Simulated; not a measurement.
# Mg chain started as a dimerised line: period, moment and channels by functional

Wanted: the relaxed geometry and the open channels of the Mg chain started as a dimerised line, by several methods.

Method: DFT PBE, plane waves, PAW; relaxation of a chain's period, in the first sound run; inputs show where later runs differ.

## 1. Starting point

The cell holds 2 atoms: 2 Mg. Its edges and angles: a = 7.500 Å, b = 7.500 Å, c = 5.358 Å, α = 90.0°, β = 90.0°, γ = 90.0°. Vacuum lies along a and b. The structure's axis is c.

## 2. Relaxing the period, level PBE, cutoff 420 eV

Band widths follow the bond lengths, so the chain is relaxed first. The atoms and the third cell vector are free; the box across stays fixed as vacuum. Moments are seeded so that a magnetic state can form if it lies lower. A Fermi-Dirac smearing is set since the result may be a metal. The pressure printed is a third of the stress's trace over the whole box, vacuum included; only the stress along the axis is relaxed.

Contents of input.yaml:

```yaml
crystal:
  lattice:
    - [7.5, 0.0, 0.0]
    - [0.0, 7.5, 0.0]
    - [0.0, 0.0, 5.358]
  atoms:
    - { symbol: Mg, position: [0.5, 0.5, 0.0], spin: 0.5 }
    - { symbol: Mg, position: [0.5, 0.5, 0.45], spin: 0.5 }
magnetization:
  spin_polarized: true
kpoints:
  mp_grid: { grid: [1, 1, 15] }
scf:
  occupations: { method: fermi_dirac, width: 0.05 }
hamiltonian:
  xc: pbe
relax:
  cell: { fix: [a, b, alpha, beta, gamma] }
  max_steps: 60
```

The run is started by

```bash
$ dft run input.yaml --threads 4 --pin off --max-ram 8192MiB --backend cpu --events-out ev --progress --plain --runs-dir out
```

Numbers of over 12 decimals in the logs are rounded to 6 here.

Log:

```text
Engine: dft, aarch64-unknown-linux-gnu
Pseudopotentials: kind: paw
Pseudopotential: Mg, paw, valence charge 10, recommended cutoff 420 eV (normal), Mg.paw
Functional definition: PBE
  parameter kappa = 0.804
  parameter beta = 0.066725
  exchange = pbe_x(kappa = kappa, mu = beta*pi^2/3)
  correlation = pbe_c(beta = beta)
Crystal: 2 atoms, lattice volume = 301.387 Å³
Basis set: ecut = 420 eV, 5929 PW (Γ), exchange–correlation on 108×108×72 points (8 copies of the dense FFT grid, shifted against one another)
Bands: 15, of which v1, the nominal top of the filled ones, is band 10 counted from 1 (9 counted from 0)
Symmetry: 16 space group operations
Space group: P4/mmm (ITA 123), of the structure as read, at distance tolerance 6.7e-5 Å
Magnetic group: BNS 123.339 (UNI 999), of the structure as read, at distance tolerance 6.7e-5 Å
k-points: 8 of 15
Non-local potential: Mg, projectors of the file, l = 0: 3, l = 1: 2, l = 2: 1
PAW form: soft (Blöchl's): semilocal exchange-correlation on the pseudo side does not see the compensation charge
PAW one-centre angular grid: Mg, 110 points (default); XC on 64 Gauss nodes
Initial density: superposition of atomic densities (neutral atoms: chi_scale 0, normalization atom)
Starting moments: Σ|m| = 1 μB on 2 of 2 sites
Initial wavefunctions: pseudopotential atomic-orbital guess
Functional: x = pbe(κ = 0.804, μ = 0.219515), c = pbe(β = 0.066725)
iter 1 solved again at ethr=2.93e-3 eV; its pass at ethr=3.10e-3 eV (dr2=5.86e-1 eV) is discarded
SCF iter   1: F=—  HF=-3844.370287 eV  |F-HF|=—  |Δ(HF+E_count)|=         —  Δρ=2.00e-2 (↑2.00e-2 ↓1.96e-2)  dr2=5.93e-1  dr2_m=1.01e0  M=0.171 μB ∫|m|=0.173 μB  β_m=0.30  ethr=2.93e-3  ⟨swp⟩=1.0  Hψ=1848  notcnv=0
preconditioner: auto → LDOS  [metal: Δε(μ)=0.066 eV  Ē_g=4.329 eV  σ=0.050 eV  W_gap=0.31  n_scr=30 (ndim 8)  ℏωp=4.3 eV  f_vac=0.595  D(μ)=2.97/eV (n_scr^D=10)]
spin=Collinear: LDOS preconditioning applied to the charge; magnetization (m = ρ↑ − ρ↓) channel mixes plain (no charge-response kernel on spin).
SCF iter   2: F=—  HF=-3844.422538 eV  |F-HF|=—  |Δ(HF+E_count)|=   5.23e-2  Δρ=1.41e-2 (↑1.41e-2 ↓1.39e-2)  dr2=3.34e-1  dr2_m=5.06e-1  M=0.178 μB ∫|m|=0.179 μB  β_m=0.30  ethr=2.93e-3  ⟨swp⟩=2.0  Hψ=259  notcnv=0
SCF iter   3: F=—  HF=-3844.400558 eV  |F-HF|=—  |Δ(HF+E_count)|=   2.20e-2  Δρ=9.63e-3 (↑9.55e-3 ↓9.63e-3)  dr2=1.31e-2  dr2_m=2.51e-1  M=0.252 μB ∫|m|=0.252 μB  β_m=0.30  ethr=1.67e-3  ⟨swp⟩=2.1  Hψ=340  notcnv=0
SCF iter   4: F=—  HF=-3844.438005 eV  |F-HF|=—  |Δ(HF+E_count)|=   3.74e-2  Δρ=6.78e-3 (↑6.75e-3 ↓6.78e-3)  dr2=8.15e-3  dr2_m=1.26e-1  M=0.262 μB ∫|m|=0.262 μB  β_m=0.30  ethr=6.53e-5  ⟨swp⟩=2.0  Hψ=352  notcnv=0
SCF iter   5: F=—  HF=-3844.452591 eV  |F-HF|=—  |Δ(HF+E_count)|=   1.46e-2  Δρ=4.78e-3 (↑4.77e-3 ↓4.78e-3)  dr2=7.69e-4  dr2_m=6.29e-2  M=0.279 μB ∫|m|=0.279 μB  β_m=0.30  ethr=4.08e-5  ⟨swp⟩=2.0  Hψ=352  notcnv=0
SCF iter   6: F=—  HF=-3844.459728 eV  |F-HF|=—  |Δ(HF+E_count)|=   7.14e-3  Δρ=3.38e-3 (↑3.38e-3 ↓3.37e-3)  dr2=2.27e-4  dr2_m=3.15e-2  M=0.293 μB ∫|m|=0.293 μB  β_m=0.30  ethr=3.84e-6  ⟨swp⟩=3.0  Hψ=448  notcnv=0
SCF iter   7: F=—  HF=-3844.462876 eV  |F-HF|=—  |Δ(HF+E_count)|=   3.15e-3  Δρ=2.39e-3 (↑2.39e-3 ↓2.38e-3)  dr2=3.60e-5  dr2_m=1.57e-2  M=0.307 μB ∫|m|=0.307 μB  β_m=1.00  ethr=1.14e-6  ⟨swp⟩=3.0  Hψ=463  notcnv=0
SCF iter   8: F=—  HF=-3844.460168 eV  |F-HF|=—  |Δ(HF+E_count)|=   2.71e-3  Δρ=1.13e-4 (↑1.13e-4 ↓1.01e-4)  dr2=1.64e-5  dr2_m=3.00e-5  M=0.344 μB ∫|m|=0.344 μB  β_m=1.00  ethr=1.80e-7  ⟨swp⟩=2.8  Hψ=492  notcnv=0
SCF iter   9: F=—  HF=-3844.463834 eV  |F-HF|=—  |Δ(HF+E_count)|=   3.67e-3  Δρ=6.13e-5 (↑6.13e-5 ↓5.21e-5)  dr2=1.65e-5  dr2_m=7.52e-6  M=0.361 μB ∫|m|=0.361 μB  β_m=1.00  ethr=8.22e-8  ⟨swp⟩=2.6  Hψ=429  notcnv=0
SCF iter  10: F=—  HF=-3844.465499 eV  |F-HF|=—  |Δ(HF+E_count)|=   1.67e-3  Δρ=3.06e-5 (↑3.06e-5 ↓2.67e-5)  dr2=6.41e-6  dr2_m=1.39e-6  M=0.366 μB ∫|m|=0.366 μB  β_m=0.30  ethr=8.22e-8  ⟨swp⟩=2.0  Hψ=417  notcnv=0
Mixer restart at iter 10: flushing history
spin-set hold released at iteration 10 (site moments contracting): the magnetisation degrees of freedom join the quasi-Newton model from the next iteration; the mixer history was flushed
SCF iter  11: F=—  HF=-3844.466332 eV  |F-HF|=—  |Δ(HF+E_count)|=   8.32e-4  Δρ=2.80e-5 (↑2.80e-5 ↓2.59e-5)  dr2=3.58e-6  dr2_m=1.53e-6  M=0.367 μB ∫|m|=0.367 μB  β_m=0.65  ethr=3.20e-8  ⟨swp⟩=2.0  Hψ=401  notcnv=0
SCF iter  12: F=—  HF=-3844.467157 eV  |F-HF|=—  |Δ(HF+E_count)|=   8.26e-4  Δρ=1.36e-5 (↑1.36e-5 ↓1.21e-5)  dr2=3.03e-7  dr2_m=4.29e-7  M=0.368 μB ∫|m|=0.368 μB  β_m=0.82  ethr=1.79e-8  ⟨swp⟩=2.1  Hψ=419  notcnv=0
SCF iter  13: F=—  HF=-3844.467173 eV  |F-HF|=—  |Δ(HF+E_count)|=   1.52e-5  Δρ=4.73e-6 (↑4.73e-6 ↓3.19e-6)  dr2=1.05e-7  dr2_m=3.70e-8  M=0.368 μB ∫|m|=0.368 μB  β_m=0.91  ethr=5.00e-10  ⟨swp⟩=5.0  Hψ=707  notcnv=0
SCF iter  14: F=—  HF=-3844.467173 eV  |F-HF|=—  |Δ(HF+E_count)|=   2.96e-7  Δρ=1.77e-6 (↑1.77e-6 ↓9.68e-7)  dr2=1.92e-8  dr2_m=4.02e-9  M=0.368 μB ∫|m|=0.368 μB  β_m=0.96  ethr=5.00e-10  ⟨swp⟩=5.0  Hψ=693  notcnv=0
SCF iter  15: F=—  HF=-3844.467173 eV  |F-HF|=—  |Δ(HF+E_count)|=   4.63e-8  Δρ=3.07e-7 (↑3.07e-7 ↓2.55e-7)  dr2=1.37e-9  dr2_m=6.22e-11  M=0.368 μB ∫|m|=0.368 μB  β_m=0.95  ethr=9.62e-11  ⟨swp⟩=4.1  Hψ=672  notcnv=0
SCF iter  16: F=-3844.467173 eV  HF=-3844.467173 eV  |F-HF|=3.32e-11  |Δ(HF+E_count)|=  4.83e-10  Δρ=1.26e-7 (↑1.26e-7 ↓7.76e-8)  dr2=2.70e-10  dr2_m=8.76e-12  M=0.368 μB ∫|m|=0.368 μB  ethr=6.85e-12  ⟨swp⟩=3.0  Hψ=497  notcnv=0
SCF 1 converged in 16 iterations: F = -3844.467173 eV  dr2 = 2.70e-10
  greatest PAW one-centre occupation: 1.000 electrons in one spin orbital (limit 2), on the Mg atom at site 1 (counted from 0), in its partial waves of l = 0
relax step   1: F+E_penalty+E_count = -3844.46717292 eV  Δ(F+E_penalty+E_count) = +0.000e0 eV  max|allowed force component| = 2.593e0 eV/Å  Δτ_max = 0.0000 Å  P = +1.212 GPa  Ω = 301.387 Å³  fix = [a, b, alpha, beta, gamma]  reactions: a -0.131, b -0.131 GPa  (16 SCF iters, dr2 threshold 1.00e-7 eV, accepted)
Crystal: 2 atoms, lattice volume = 311.055 Å³
Basis set: ecut = 420 eV, 6115 PW (Γ), exchange–correlation on 108×108×72 points (8 copies of the dense FFT grid, shifted against one another)
Initial density: handed on by an earlier stage of this run
Starting moments: Σ|m| = 1 μB on 2 of 2 sites; this step starts from the density that it was given
Initial wavefunctions: those handed on with the density
iter 1 solved again at ethr=5.07e-5 eV; its pass at ethr=3.10e-3 eV (dr2=1.01e-2 eV) is discarded
[...]
the starting moments were not kept: the SCF closed with an absolute magnetisation of 1.8e-5 μB, where they sum to 1 μB in size (2 sites). That is at most 0.1 of that sum. Measured as dr2_m measures the in/out step, that magnetisation stands 2.1e-11 eV from none, at or under the dr2_threshold of 2.0e-7 eV: it is no larger than a step whose dr2_m would equal this threshold.
SCF 3 converged in 8 iterations: F = -3845.153036 eV  dr2 = 3.84e-12
relax step   3: F+E_penalty+E_count = -3845.15303616 eV  Δ(F+E_penalty+E_count) = -1.824e-1 eV  max|allowed force component| = 4.268e-2 eV/Å  Δτ_max = 0.0244 Å  P = +0.267 GPa  Ω = 325.754 Å³  energy of the carried Pulay correction = -7.041e-5 eV  fix = [a, b, alpha, beta, gamma]  reactions: a -0.233, b -0.233 GPa  (8 SCF iters, dr2 threshold 2.00e-7 eV, accepted)
[...]
relax step   4: F+E_penalty+E_count = -3845.22479840 eV  Δ(F+E_penalty+E_count) = -7.176e-2 eV  max|allowed force component| = 7.738e-3 eV/Å  Δτ_max = 0.0026 Å  P = -0.059 GPa  Ω = 340.824 Å³  energy of the carried Pulay correction = -1.113e-4 eV  fix = [a, b, alpha, beta, gamma]  reactions: a -0.244, b -0.244 GPa  (8 SCF iters, dr2 threshold 2.00e-7 eV, accepted)
[...]
relax step   5: F+E_penalty+E_count = -3845.23089145 eV  Δ(F+E_penalty+E_count) = -6.093e-3 eV  max|allowed force component| = 1.533e-4 eV/Å  Δτ_max = 0.0008 Å  P = -0.152 GPa  Ω = 346.543 Å³  energy of the carried Pulay correction = -1.263e-4 eV  fix = [a, b, alpha, beta, gamma]  reactions: a -0.247, b -0.247 GPa  (7 SCF iters, dr2 threshold 2.00e-7 eV, accepted)
[...]
relax step   6: F+E_penalty+E_count = -3845.23266055 eV  Δ(F+E_penalty+E_count) = -1.769e-3 eV  max|allowed force component| = 1.535e-4 eV/Å  Δτ_max = 0.0000 Å  P = -0.141 GPa  Ω = 346.543 Å³  fix = [a, b, alpha, beta, gamma]  reactions: a -0.244, b -0.244 GPa  stress off target by 6.32e-2 GPa on what of the cell is left free  SCF on the basis re-selected at this cell (its energy is not comparable with the rows above)  (10 SCF iters)
[...]
relax step   7: F+E_penalty+E_count = -3845.23295587 eV  Δ(F+E_penalty+E_count) = -2.953e-4 eV  max|allowed force component| = 3.157e-5 eV/Å  Δτ_max = 0.0000 Å  P = -0.160 GPa  Ω = 347.901 Å³  energy of the carried Pulay correction = -2.763e-6 eV  fix = [a, b, alpha, beta, gamma]  reactions: a -0.244, b -0.244 GPa  (6 SCF iters, dr2 threshold 9.99e-9 eV, accepted)
iter 1 solved again at ethr=4.65e-7 eV; its pass at ethr=3.10e-3 eV (dr2=9.29e-5 eV) is discarded
SCF iter   1: F=—  HF=-3845.232703 eV  |F-HF|=—  |Δ(HF+E_count)|=         —  Δρ=5.33e-6 (↑5.33e-6 ↓5.33e-6)  dr2=6.88e-8  dr2_m=3.30e-12  M=-0.000 μB ∫|m|=0.000 μB  β_m=0.30  ethr=4.65e-7  ⟨swp⟩=3.1  Hψ=2106  notcnv=0
eigensolver tolerance schedule: the retry pair's looser diagonalisation over-reported the residual by 1348.86 of it (diagonalisation noise at 0.25 of the residual, at the tolerance the schedule requests for it); recorded, not acted on — ethr = c·dr2/N_el stays at c = 1.0e-1
preconditioner: auto → Resta (q_TF=auto, 1.695 Å⁻¹)  ε∞=2.1  [insulator: Δε(μ)=0.474 eV  Ē_g=3.860 eV  σ=0.050 eV  W_gap=0.97  n_scr=30 (ndim 8)  ℏωp=4.0 eV  f_vac=0.615  D(μ)=0.12/eV (n_scr^D=0)  ε∞_Penn≈2.1  vacuum switching on, ρ_ref=1.1e-3 e/Å³]
spin=Collinear: Resta preconditioning applied to the charge; magnetization (m = ρ↑ − ρ↓) channel mixes plain (no charge-response kernel on spin).
SCF iter   2: F=—  HF=-3845.232805 eV  |F-HF|=—  |Δ(HF+E_count)|=   1.03e-4  Δρ=3.71e-6 (↑3.71e-6 ↓3.71e-6)  dr2=1.28e-8  dr2_m=2.21e-12  M=-0.000 μB ∫|m|=0.000 μB  β_m=0.41  ethr=3.44e-10  ⟨swp⟩=3.0  Hψ=370  notcnv=0
SCF iter   3: F=—  HF=-3845.232929 eV  |F-HF|=—  |Δ(HF+E_count)|=   1.23e-4  Δρ=1.55e-6 (↑1.55e-6 ↓1.54e-6)  dr2=5.02e-9  dr2_m=9.55e-13  M=-0.000 μB ∫|m|=0.000 μB  β_m=0.71  ethr=6.38e-11  ⟨swp⟩=4.0  Hψ=384  notcnv=0
SCF iter   4: F=—  HF=-3845.232958 eV  |F-HF|=—  |Δ(HF+E_count)|=   2.94e-5  Δρ=5.06e-7 (↑5.05e-7 ↓5.06e-7)  dr2=2.50e-9  dr2_m=2.73e-13  M=-0.000 μB ∫|m|=0.000 μB  β_m=0.67  ethr=2.51e-11  ⟨swp⟩=3.6  Hψ=377  notcnv=0
SCF iter   5: F=—  HF=-3845.232962 eV  |F-HF|=—  |Δ(HF+E_count)|=   4.01e-6  Δρ=2.29e-7 (↑2.27e-7 ↓2.29e-7)  dr2=4.88e-10  dr2_m=6.68e-14  M=-0.000 μB ∫|m|=0.000 μB  β_m=0.84  ethr=1.25e-11  ⟨swp⟩=3.0  Hψ=328  notcnv=0
SCF iter   6: F=-3845.232959 eV  HF=-3845.232959 eV  |F-HF|=5.34e-9  |Δ(HF+E_count)|=   3.06e-6  Δρ=4.54e-8 (↑4.40e-8 ↓4.54e-8)  dr2=1.55e-11  dr2_m=1.42e-14  M=-0.000 μB ∫|m|=0.000 μB  ethr=1.00e-12  ⟨swp⟩=4.4  Hψ=1032  notcnv=0
the starting moments were not kept: the SCF closed with an absolute magnetisation of 4.0e-7 μB, where they sum to 1 μB in size (2 sites). That is at most 0.1 of that sum. Measured as dr2_m measures the in/out step, that magnetisation stands 7.7e-15 eV from none, at or under the dr2_threshold of 2.0e-11 eV: it is no larger than a step whose dr2_m would equal this threshold.
SCF 8 converged in 6 iterations: F = -3845.232959 eV  dr2 = 1.55e-11
relax step   8: F+E_penalty+E_count = -3845.23295923 eV  Δ(F+E_penalty+E_count) = -3.363e-6 eV  max|allowed force component| = 3.135e-5 eV/Å  Δτ_max = 0.0000 Å  P = -0.160 GPa  Ω = 347.901 Å³  fix = [a, b, alpha, beta, gamma]  reactions: a -0.244, b -0.244 GPa  stress off target by 7.54e-3 GPa on what of the cell is left free  SCF on the basis re-selected at this cell (its energy is not comparable with the rows above)  (6 SCF iters)
basis re-selected at this cell: Δ(F+E_penalty+E_count) = -3.363e-6 eV, ΔP = -0.000 GPa vs the last step (what re-selecting the basis moved, of the pressure what is left beyond the Pulay correction that the steps carried, after the strain that the cell walked since its last selection, with what the two solves' SCF thresholds leave and, on support functions, any second-order correction that the steps lacked; it is no m [...]
SCF converged after 6 iterations
Magnetization: -0.0000 μB (10.0000 up, 10.0000 down)
Absolute magnetization: 0.0000 μB (∫|ρ↑−ρ↓|, with the PAW one-centre terms)
Spin contamination: 0.0000 ħ² per cell (⟨S²⟩ above its minimum at these occupations)
Per-site moments (μB) at R_I (Å): [(2.046755782770113e-9, 1.275635), (2.0467558800161494e-9, 1.275635)]
Free energy (F): -3845.232959 eV
Harris-Foulkes:  -3845.232959 eV  (|F-HF|=5.34e-9)
Internal energy: -3845.231182 eV  (E = F + TS)
E sigma→0 (E₀):  -3845.232071 eV
Entropy (-TS):   -0.001777 eV (-0.888 meV/atom)
Fermi energy:    -1.065889 eV
--- Per-component energies (eV) ---
  E_band       = -868.790915
  E_kinetic    = 145.825620
  E_local      = -5003.072961  (includes V_loc(G=0)·N_el)
  E_nonlocal   = 193.516596
  E_hartree    = 1961.477884
  E_xc         = -52.895021
  E_vxc        = -67.991014  (∫ρ·V_xc dr)
  E_paw        = -586.704132  (= ΣΔE_a)
  E_vpaw       = -60.024770  (= ΣTr[D̂ρ^β])
  E_aug_tail   = -0.000006  (compensation charges beyond the density's cutoff)
  E_ewald      = -503.379162
  E_smearing   = -0.001777  (= −TS)
  E_closure    = 0.000000  (closes the sum)
  Σ components = -3845.232959   (vs F -3845.232959, Δ=0.00e0)
--- Forces (eV/Å), atoms counted from 1 ---
  atom   1  Mg     0.00000000     0.00000000    -0.00003135
  atom   2  Mg     0.00000000     0.00000000     0.00003135
  max |Σ_I F_I| component: 0.00e0 eV/Å
--- Stress (GPa, compression-positive) ---
       -0.244021       0.000000       0.000000
        0.000000      -0.244021       0.000000
        0.000000       0.000000       0.007544
  P = ⅓ Tr σ = -0.1602 GPa (-1.602 kbar)
--- Relaxed structure (6 steps of the walk, 6 accepted, 2 SCFs on fresh bases) ---
  F+E_penalty+E_count = -3845.23295923 eV   max|allowed force component| = 3.135e-5 eV/Å   (the final SCF, on the basis selected at the relaxed cell)
  cell:  # Å, volume = 347.9014 Å³
    - [7.5, 0.0, 0.0]
    - [0.0, 7.5, 0.0]
    - [0.0, 0.0, 6.184913]
  atoms:
    - { symbol: Mg, position: [0.5, 0.5, -0.024999] }
    - { symbol: Mg, position: [0.5, 0.5, 0.474999] }
```

The job ended after 11 s (4 threads of Arm Neoverse V2, shared host; peak memory 0.53 GiB).

The steps of the relaxation:

```csv
step,energy less that of the first step (eV),largest force component (eV/Å),pressure (GPa),volume (Å³)
1,0.0000,2.5928,1.21,301.39
2,-0.5034,0.4492,0.70,311.05
3,-0.6859,0.0427,0.27,325.75
4,-0.7576,0.0077,-0.06,340.82
5,-0.7637,0.0002,-0.15,346.54
6*,-0.7655,0.0002,-0.14,346.54
7,-0.7658,0.0000,-0.16,347.90
8*,-0.7658,0.0000,-0.16,347.90
```

Relaxation steps marked * repeat the geometry before them on a plane-wave basis chosen anew for their cell, so energy and pressure can jump there.

The run keeps the 16 symmetry operations that it works with, so distortions that break them were not tested.

```csv
cell as run,before,after,change
c (Å),5.358,6.185,+15.4 %
```

The atoms that moved most (Å, along periodic axes as changes of fractional coordinates times the final cell, across vacuum about the mean position):

```csv
atom,dx,dy,dz,length
Mg1,0.000,0.000,-0.155,0.155
Mg2,0.000,0.000,0.155,0.155
```

Final coordinates:

```xyz
2
Lattice="7.5000 0.0000 0.0000 0.0000 7.5000 0.0000 0.0000 0.0000 6.1849" Properties=species:S:1:pos:R:3
Mg    3.7500    3.7500   -0.1546
Mg    3.7500    3.7500    2.9378
```

Numbers from this step:

* energy at zero smearing: -3845.2321 eV
* cell length along the wire: 6.185 Å

The cell's length comes to 6.185 Å with no moment. The two atoms stand evenly on a line, so the true period is half of it. That is +15 % against the start, more than a small adjustment.

The cell grew by 15.4 % in its periodic edges. First to last step the energy falls by 0.766 eV, across changes of basis; the largest move, 0.15 Å, is that of Mg1 and 1 other atom alike.

(Continued in part 2 of 4.)

[Logs are printed without paths, hosts, clocks, repeated set-up lines and the standing remarks that a program may print on its own settings, such as how far it seeks lower states.]

[Hosts, paths, dates, database ids (printed as entryN), source tags and the programs' standing remarks are cut or masked in the printed files.]
